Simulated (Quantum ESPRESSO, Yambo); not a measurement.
# Te2Mo (2H monolayer): G0W0 with Yambo, start to end, part 3 of 3

How does a plane-wave GW calculation on Te2Mo (2H monolayer) run from the first input to the gap?

Quantum ESPRESSO 7.5 and Yambo 5.3.0; PBE and many-body steps on it, plane waves. Known limits of the many-body steps: not at the basis limit; no spin-orbit coupling.

So far. Step 3 (Bands along the symmetry lines): The gap is 1.071 eV, as in the run before at this level. Step 4 (Empty states on the mesh, 6×6×1 mesh, 118 bands): On this mesh the gap is 1.071 eV.

## 6. Screening and self-energy, 6×6×1 mesh, 118 bands, screening to 108.8 eV

Now the one-shot GW correction: screening in the RPA, then the self-energy of the levels asked for.

This step: G0W0 on PBE, plane waves, norm-conserving pseudopotentials.

gw1.in reads:

```
HF_and_locXC
gw0
dyson
ppa
em1d
rim_cut
rim_w
RandQpts= 3000000
RandGvec= 100 RL
CUTGeo= "slab z"
RandGvecW= 9 RL
EXXRLvcs= 88 Ry
VXCRLvcs= 352 Ry
Chimod= "HARTREE"
% BndsRnXp
 1 | 118 |
%
NGsBlkXp= 8 Ry
% LongDrXp
 1 | 1 | 0 |
%
% GbndRnge
 1 | 118 |
%
DysSolver= "n"
ExtendOut
PPAPntXp= 27.21138 eV
% QPkrange
 7 | 7 | 30 | 33 |
 1 | 1 | 30 | 33 |
%
```

On the command line:

```console
> OMP_NUM_THREADS=2 mpirun -n 4 yambo -F gw1.in -J gw1 -C gw1 > gw1.log
```

Output:

```text
 Yambo, version 5.3.0

 [02] CORE Variables Setup
 =========================

  [... cell, symmetries and grids as in the set-up ...]

  [02.05] Energies & Occupations
  ==============================

  [X] === General ===
  [X] Electronic Temperature                        :  0.000000  0.000000 [eV K]
  [X] Bosonic    Temperature                        :  0.000000  0.000000 [eV K]
  [X] Finite Temperature mode                       : no
  [X] El. density                                   :  0.33229E+24 [cm-3]
  [X] Fermi Level                                   :  2.611921 [eV]

  [X] === Gaps and Widths ===
  [X] Conduction Band Min                           :  1.070851 [eV]
  [X] Valence Band Max                              :  0.000000 [eV]
  [X] Filled Bands                                  :  31
  [X] Empty Bands                                   :   32  118
  [X] Direct Gap                                    :  1.070851 [eV]
  [X] Direct Gap localized at k                     :   7
  [X] Indirect Gap                                  :  1.070851 [eV]
  [X] Indirect Gap between kpts                     :   7   7
  [X] Last valence band width                       :  0.683937 [eV]
  [X] 1st conduction band width                     :  1.948567 [eV]

 [03] Transferred momenta grid and indexing
 ==========================================

 IBZ Q-points                                      :   7
 BZ  Q-points                                      :   36

 K/Q-points units:
 rlu = crystal or reduced units; cc = cartesian coordinates; iku = interal k-units

 Q [1]          [rlu]:  0.000000  0.000000  0.000000
 Q [2]          [rlu]:  0.17141E-16  0.16667       0.0000
 Q [3]          [rlu]:  0.34281E-16  0.33333       0.0000
 Q [4]          [rlu]: -0.51422E-16 -0.50000       0.0000
 Q [5]          [rlu]:  0.166667  0.166667  0.000000
 Q [6]          [rlu]:  0.166667  0.333333  0.000000
 Q [7]          [rlu]:  0.333333  0.333333  0.000000

 [04] Coloumb potential Random Integration (RIM)
 ===============================================

 Performing RIM of v_slab

  [04.01] RIM initialization
  ==========================

  * Diagonal components only detected *

  8 x (sBL volume)        :  0.043778 [a.u.]
  sBZ random points       :  3000000
  Points outside the sBZ  :  24000829
  RL volume               :  0.197002 [a.u.]
  Integrated volume       :  0.196995 [a.u.]

  [04.02] RIM integrals
  =====================

  Gamma point sphere radius             :  0.042204 [a.u.]
  Points outside the sphere             :  2398884
  [Int_sBZ(q=0) 1/q^2]*(Vol_sBZ)^(-1/3) =:  7.596807
                                 should be <:  7.795600

  Summary of Coulomb integrals for non-metallic bands |Q|[au] RIM/Bare

  Q [1] 0.100000E-4 0.974499 * Q [2] 0.179743 1.054642
  Q [5] 0.311325 1.038420 * Q [3] 0.359487 1.031535
  Q [6] 0.475556 1.019613 * Q [4] 0.539230 1.015505
  Q [7] 0.622649 1.011610
  Non-periodic chartesian directions : none
  Optical renormalization            :  32.12534 [au]
  Polarizability dimension           : length

 [05] Coloumb potential CutOffslab
 =================================

 Cut directionsZ
 Slab Cutoff:Z
 Symmetry test passed : yes

 [06] Dipoles
 ============

  [06.01] Setup: observables and procedures
  =========================================

  [WARNING] [x,Vnl] slows the Dipoles computation. To neglect it rename the ns.kb_pp file

 [07] Dynamic Dielectric Matrix (PPA)
 ====================================

 [WR./gw1//ndb.pp]---------------------------------------------------------------
  Brillouin Zone Q/K grids (IBZ/BZ)                :    7   36    7   36
  RL vectors                                       :  21041 [WF]
  Coulomb cutoff potential                         : slab z
  Electronic Temperature                           :  0.000000 [K]
  Bosonic    Temperature                           :  0.000000 [K]
  PPA    diel. fun.  energies                      : Perdew, Burke & Ernzerhof(X)+Perdew, Burke & Ernzerhof(C)
  wavefunctions                                    : Perdew, Burke & Ernzerhof(X)+Perdew, Burke & Ernzerhof(C)
  Global Gauge                                     : length
  X matrix size                                    :   443
  X band range                                     :    1  118
  X e/h energy range                               : -1.000000 -1.000000 [eV]
  X Time ordering                                  : R
  X Hxc Kernel                                     : HARTREE
  X Drude frequency                                :  0.000000  0.000000
  X poles                                          :  100.0000 [o/o]
  RL vectors in the sum                            :  21041
  [r,Vnl] included                                 : yes
  Field direction                                  :  0.707107E-5  0.707107E-5   0.00000
  BZ energy Double Grid                            : no
  BZ energy DbGd points                            : 0
  BZ Q point size factor                           : -1.000000
  X Optical Averaged directions                    : none

 [08] Local Exchange-Correlation + Non-Local Fock
 ================================================

 [VXC] Plane waves :  140309
 [EXS] Plane waves :  17477

 QP @ state[ 1 ] K range:  1  1
 QP @ state[ 1 ] b range:   30   33
 QP @ state[ 2 ] K range:   7   7
 QP @ state[ 2 ] b range:   30   33

 [xc] Functional : Perdew, Burke & Ernzerhof(X)+Perdew, Burke & Ernzerhof(C)
 [xc] LIBXC used to calculate xc functional
  PP Number of Atomic Species                      :  2
  NLCC RL compoments                               :  140309
  PP Number of Atomic Species                      :  2
  NLCC RL compoments                               :  140309

 [xc] E_xc :  -48.77650 [Ha]
      E_xc :  -97.55300 [Ry]

  Local XC kind (lXC) : Perdew, Burke & Ernzerhof(X)+Perdew, Burke & Ernzerhof(C)
  Non-Local XC kind (nlXC) : Hartree-Fock

  Corrections @ K [1] :  [eV]
 <30|nlXC|30> = -17.49067 -0.90468E-17 <30|lXC|30> = -16.55198 -0.18882E-15
 <31|nlXC|31> = -15.90860 -0.10500E-17 <31|lXC|31> = -15.07956  0.000000
 <32|nlXC|32> = -10.92094  0.46864E-17 <32|lXC|32> = -14.99673  0.000000
 <33|nlXC|33> = -10.92092  0.16094E-17 <33|lXC|33> = -14.99673  0.000000

  Corrections @ K [7] :  [eV]
 <30|nlXC|30> = -16.77268  0.10300E-16 <30|lXC|30> = -14.57315 -0.23602E-15
 <31|nlXC|31> = -16.11258 -0.15504E-16 <31|lXC|31> = -15.90065 -0.32453E-16
 <32|nlXC|32> = -12.90936  0.20476E-17 <32|lXC|32> = -16.95450  0.000000
 <33|nlXC|33> = -10.88257  0.79028E-19 <33|lXC|33> = -15.05192  0.000000

  [08.01] Hartree-Fock occupations report
  =======================================

  [Hartree-Fock] === General ===
  [Hartree-Fock] Electronic Temperature             :  0.000000  0.000000 [eV K]
  [Hartree-Fock] Bosonic    Temperature             :  0.000000  0.000000 [eV K]
  [Hartree-Fock] Finite Temperature mode            : no
  [Hartree-Fock] El. density                        :  0.33229E+24 [cm-3]
  [Hartree-Fock] Fermi Level                        :  2.611921 [eV]

  [Hartree-Fock] === Gaps and Widths ===
  [Hartree-Fock] Conduction Band Min                :  1.300823 [eV]
  [Hartree-Fock] Valence Band Max                   : -0.211933 [eV]
  [Hartree-Fock] Filled Bands                       :  31
  [Hartree-Fock] Empty Bands                        :   32  118
  [Hartree-Fock] Direct Gap                         :  1.708304 [eV]
  [Hartree-Fock] Direct Gap localized at k          :   4
  [Hartree-Fock] Indirect Gap                       :  1.512757 [eV]
  [Hartree-Fock] Indirect Gap between kpts          :   7   5
  [Hartree-Fock] Last valence band width            :  1.066885 [eV]
  [Hartree-Fock] 1st conduction band width          :  5.794388 [eV]

 [09] Dyson equation: Newton solver
 ==================================

  [09.01] RIM-W interpolation
  ===========================

  [WARNING] RIM-W works only for 2D semiconductors with slab cutoff
  Found compatible q grid: 2D
  q_min[ 1 ]:  0.16667      0.54052E-11   0.0000     [rlu]
   0.166667  0.083333  0.000000 [iku]
  q_min[ 2 ]:  0.17141E-16  0.16667       0.0000     [rlu]
  -0.16218E-10  0.16667       0.0000     [iku]
  G-vectors :   9
  G-vectors loaded:   63
  Number of interpolated frequencies:  2

  Evaluating coefficients q = 0
  Evaluating coefficients q = 0

  [09.02] RIM-W integrals
  =======================

  8 x (sBL volume)        :  0.043778 [a.u.]
  sBZ random points       :  3000000
  Points outside the sBZ  :  24000829
  RL volume               :  0.197002 [a.u.]
  Integrated volume       :  0.196995 [a.u.]

  [09.03] RIM integrals
  =====================

  Comparison between head Wc = W - v averages: < Wc > [au] RIM-W/RIM

   < -Wc [Q = 1] > 0.426559E-1 0.834012E-4 * < -Wc [Q = 2] > 0.005466 0.005283
   < -Wc [Q = 3] > 0.976618E-3 0.958171E-3 * < -Wc [Q = 4] > 0.333325E-3 0.329957E-3
   < -Wc [Q = 5] > 0.001417 0.001383 * < -Wc [Q = 6] > 0.469355E-3 0.464231E-3
   < -Wc [Q = 7] > 0.225575E-3 0.224088E-3

  Comparison between head Wc = W - v averages: < Wc > [au] RIM-W/RIM

   < -Wc [G = 1,G`=0] > 0.426559E-1 0.834012E-4 * < -Wc [G = 2,G`=0] >-0.002482 0.000000
   < -Wc [G = 3,G`=0] >-0.002482 0.000000 * < -Wc [G = 4,G`=0] >-0.370841E-4  0.00000
   < -Wc [G = 5,G`=0] >-0.370841E-4  0.00000 * < -Wc [G = 6,G`=0] > 0.180420E-3  0.00000
   < -Wc [G = 7,G`=0] > 0.180420E-3  0.00000 * < -Wc [G = 8,G`=0] >-0.189263E-4  0.00000
   < -Wc [G = 9,G`=0] >-0.189263E-4  0.00000

 [10] G0W0 (W PPA)
 =================

 [  GW  ] Bands range     :    1  118
 [GW/PPA] G damping       :  0.100000 [eV]

 QP @ state[ 1 ] K range:  1  1
 QP @ state[ 1 ] b range:   30   33
 QP @ state[ 2 ] K range:   7   7
 QP @ state[ 2 ] b range:   30   33

  Sc/G bands                                       :    1  118
  Sc/G damping                                     :  0.100000 ev
  Sc bands terminator                              : no
  Sx RL components                                 :  17477

  QP @ state[ 1 ] K range                          :  1  1
  QP @ state[ 1 ] b range                          :   30   33
  QP @ state[ 2 ] K range                          :   7   7
  QP @ state[ 2 ] b range                          :   30   33
  GF energies kind                                 : Perdew, Burke & Ernzerhof(X)+Perdew, Burke & Ernzerhof(C)
  GF WF`s kind                                     : Perdew, Burke & Ernzerhof(X)+Perdew, Burke & Ernzerhof(C)
  Xs energies kind                                 : Perdew, Burke & Ernzerhof(X)+Perdew, Burke & Ernzerhof(C)
  Xs WF`s kind                                     : Perdew, Burke & Ernzerhof(X)+Perdew, Burke & Ernzerhof(C)

 [14] Game Over & Game summary
```

Numbers from this step:

| Item | Value |
| --- | --- |
| G0W0 gap on the points computed | 1.747 eV |
| starting gap on the mesh | 1.071 eV |
| k of the valence top | 0.3333, 0.3333, 0 |
| k of the conduction bottom | 0.3333, 0.3333, 0 |
| least direct G0W0 gap on the computed points | 1.747 eV |
| Z at the valence top | 0.7210 |
| Z at the conduction bottom | 0.7147 |

The gap on the mesh goes from 1.07 eV to 1.75 eV, a correction of +0.68 eV.

Limits: finite bands, cutoff and mesh; no spin-orbit coupling. v1 is the top filled band, c1 the lowest empty one. Levels before and after the correction, in eV, zero at the valence-band top of each column:

```tsv
	conduction bottom	valence top
Kohn-Sham	1.07	0.00
G0W0	1.75	0.00
```

```tsv
	level	energy (eV)
Kohn-Sham	(0.333 0.333 0) v2	-1.727
Kohn-Sham	(0.333 0.333 0) v1	0.000
Kohn-Sham	(0.333 0.333 0) c1	1.071
Kohn-Sham	(0.333 0.333 0) c2	1.871
G0W0	(0.333 0.333 0) v2	-2.124
G0W0	(0.333 0.333 0) v1	0.000
G0W0	(0.333 0.333 0) c1	1.747
G0W0	(0.333 0.333 0) c2	2.435
```

## 7. Where the time went

Times are wall times on the hardware named with each run, good to a factor of about two.

```tsv
step	time	memory (GiB)
ground state	41 s	1.5
bands along the symmetry lines	9.2 s	1.2
empty states on the mesh	26 s	1.2
```

## 8. Outcome

```json
{"PBE gap": "1.07 eV, direct", "G0W0 gap on the mesh": "1.75 eV", "GW settings": "6×6×1 mesh, 118 bands, screening to 108.8 eV, Godby-Needs plasmon pole", "known limits": "not at the basis limit; no spin-orbit coupling"}
```

In words: G0W0 moves the gap on the mesh from 1.07 eV to 1.75 eV (+0.68 eV), with Z of 0.72 and 0.71 at the edges. Only 2 of the mesh's irreducible points were corrected, so a valley elsewhere could overtake. The dearest step here is «screening and self-energy». Against experiment, by G0W0@PBE: the direct gap of 1.75 eV lies +0.39 eV from the measured 1.352 ± 0.003 eV (electronic, 4 K, encapsulated, 2019); the direct gap of 1.75 eV lies +0.57 eV from the measured 1.175 eV (exciton, 4 K, encapsulated, 2019); the gap of 1.75 eV lies −0.15 eV from the measured 1.9 eV (electronic, 9 K, on HOPG, 2023); the direct gap of 1.75 eV lies +0.65 eV from the measured 1.1 eV (exciton, 300 K, on SiO2/Si, 2016). An exciton line or allowed optical edge lies below the quasiparticle gap by the binding energy; a forbidden edge can push the onset above it. The computed sheet is free-standing; a substrate or cover screens it further and lowers both gap and binding, while the exciton line moves little. The calculation has static nuclei and no excitons; a measured gap holds zero-point and thermal motion, which mostly lowers it. With atoms this heavy the missing spin-orbit coupling can matter too. Bands and cutoff are finite, so the gap is not at the basis limit. The miss can reach some tenths of an eV and take either sign; the mesh is an error of its own. In the G0W0 run levels were corrected at 2 k points alone, so a gap called «on the mesh» is the least over those, and an edge elsewhere would be missed.

[Paths, hosts, dates, memory and timing lines, banners, echoed tables and standing remarks are left out of the program output.]

[Logs are printed without paths, hosts, clocks, repeated set-up lines and the standing remarks that a program may print on its own settings, such as how far it seeks lower states.]

[Runs of the session that timed out or met a known fault of the program may be left out.]

[Hosts, paths, dates, database ids (printed as entryN), source tags and the programs' standing remarks are cut or masked in the printed files.]
